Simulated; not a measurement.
Entries from a set of simulations; values are calculated unless marked as measured.

```cif
data_tise2
_symmetry_space_group_name_H-M 'P 1'
_symmetry_Int_Tables_number 1
_cell_length_a 3.4808
_cell_length_b 3.4808
_cell_length_c 36.5329
_cell_angle_alpha 90.000
_cell_angle_beta 90.000
_cell_angle_gamma 120.000
_cell_volume 383.33
loop_
_atom_site_label
_atom_site_type_symbol
_atom_site_fract_x
_atom_site_fract_y
_atom_site_fract_z
_atom_site_occupancy
Se1 Se 0.66667 0.33333 0.45712 1
Ti2 Ti 0.00000 0.00000 0.50000 1
Se3 Se 0.33333 0.66667 0.54288 1
_calc_subject 'The 1T-TiSe2 monolayer under a gate'
_calc_method 'plane-wave DFT, PBE-D3(BJ), built-in PAW (and 1 further level or step)'
_calc_program 'unnamed code'
_calc_settings_of_one_run 'cutoff 420 eV, 48×48×1 k-mesh, Fermi-Dirac occupations, smearing width 0.02585 eV, 1 layers, stack 1T-TiSe2 monolayer, gates one, above, added electrons 0, distance from the layer to a gate 6 Å'
_calc_cost '10 runs, 12 min in all on 4 threads of Arm Neoverse V2, shared host (the runs of this entry)'
_calc_notes 'The main runs have no spin polarisation; a magnetic state could lie lower and would change these results. Spin-orbit coupling is left out.'
_calc_gap_with_uncharged_gates 'none'
_calc_gate_voltage_at_15x1e13_holes_per_cm2 '-13.86 V'
_calc_fermi_level_shift_at_15x1e13_holes_per_cm2 '-0.37 eV'
_calc_gate_voltage_at_15x1e13_electrons_per_cm2 '+12.50 V'
_calc_fermi_level_shift_at_15x1e13_electrons_per_cm2 '+0.09 eV'
_calc_total_capacitance_near_11p5x1e13_holes_per_cm2 '1.70 µF/cm²'
_calc_mean_quantum_capacitance_near_11p5x1e13_holes_per_cm2 '48 µF/cm²'
```

[Logs are printed without paths, hosts, clocks, repeated set-up lines and the standing remarks that a program may print on its own settings, such as how far it seeks lower states.]

[Hosts, paths, dates, database ids (printed as entryN), source tags and the programs' standing remarks are cut or masked in the printed files.]

[Maps of the electrostatic potential energy from the program leave out the sawtooth potential of an applied field or a dipole correction, so their vacuum need not be flat; planar profiles and work functions include it.]
